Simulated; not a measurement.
Computed results, one entry a study.

```json
{"subject": "1T-MgF2 monolayer in a perpendicular field", "lattice_ang": [[3.0949, 0.0, -0.0], [-1.5475, 2.6803, 0.0], [0.0, 0.0, 19.8928]], "atoms": [["F", 0.6667, 0.3333, 0.4524], ["Mg", 1.0, 1.0, 0.5], ["F", 0.3333, 0.6667, 0.5476]], "method": "plane-wave DFT, PBE-D3(BJ), built-in PAW (and 1 further level or step)", "program": "unnamed code", "settings_of_one_run": "cutoff 420 eV, 18×18×1 k-mesh, smearing width 0.02585 eV, 1 layers, stack 1T-MgF2 monolayer", "cost": "4 runs, 14 s in all on 2 threads of AMD EPYC 9R45, shared host (the runs of this entry)", "notes": "The program’s warnings: xc potential rough in thin density. Semilocal functionals give gaps that are too small, and excitons are not included.", "results": {"gap_without_field": "7.50 eV", "ionisation_energy_upper_face": "9.78 eV", "electron_affinity_upper_face": "2.28 eV", "equivalent_conductor_thickness_atoms_held": "2.06 Å"}}
```

[Logs are printed without paths, hosts, clocks, repeated set-up lines and the standing remarks that a program may print on its own settings, such as how far it seeks lower states.]

[Hosts, paths, dates, database ids (printed as entryN), source tags and the programs' standing remarks are cut or masked in the printed files.]

[Maps of the electrostatic potential energy from the program leave out the sawtooth potential of an applied field or a dipole correction, so their vacuum need not be flat; planar profiles and work functions include it.]
